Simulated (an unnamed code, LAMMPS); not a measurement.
# Settings and their price: liquid hydrogen fluoride at 293 K (184 atoms)

Density of this cell: 1.01 g/cm³. The cell holds 184 atoms: 92 F and 92 H. Its edges and angles: a = 14.461 Å, b = 14.461 Å, c = 14.461 Å, α = 90.0°, β = 90.0°, γ = 90.0°. 92 hydrogen fluoride placed at random, at 1.01 g/cm³; overlaps pushed apart, then 10 ps at 393 K with a harmonic two-site HF with charges of 0.5 e and a 12-6 site on F. Snapshot after 20 ps at 293 K and fixed volume. The starting density is a measured one.

Geometry: as built.

Reference run: Kohn-Sham DFT, PBE, PAW (set soft_2), plane waves (unnamed code), cutoff 420 eV, Γ point, gaussian smearing of 0.05 eV.

- r.m.s. force component: 0.8372 eV/Å
- pressure: 3.571 GPa
- gap (highest filled to lowest empty level): 7.231 eV
- SCF cycles: 9
- time: 23 s on 16 threads of Arm Neoverse V2, shared host

Variants, in no order:
A. dispersion D3(BJ)+ATM
B. support functions low
C. own harder PAW set (1050 eV)
D. cutoff 500 eV
E. functional r2SCAN (500 eV)

Q: Order the variants from the smallest to the largest r.m.s. change of the forces.

A, D, B, C, E.

```
                        variant  Δ force, r.m.s. (meV/Å)  share of r.m.s. force (%)
       A. dispersion D3(BJ)+ATM                     3.10                      0.370
               D. cutoff 500 eV                     7.16                      0.856
       B. support functions low                     17.6                       2.11
C. own harder PAW set (1050 eV)                     33.8                       4.04
  E. functional r2SCAN (500 eV)                      281                       33.6
```

[Logs are printed without paths, hosts, clocks, repeated set-up lines and the standing remarks that a program may print on its own settings, such as how far it seeks lower states.]

[Hosts, paths, dates, database ids (printed as entryN), source tags and the programs' standing remarks are cut or masked in the printed files.]
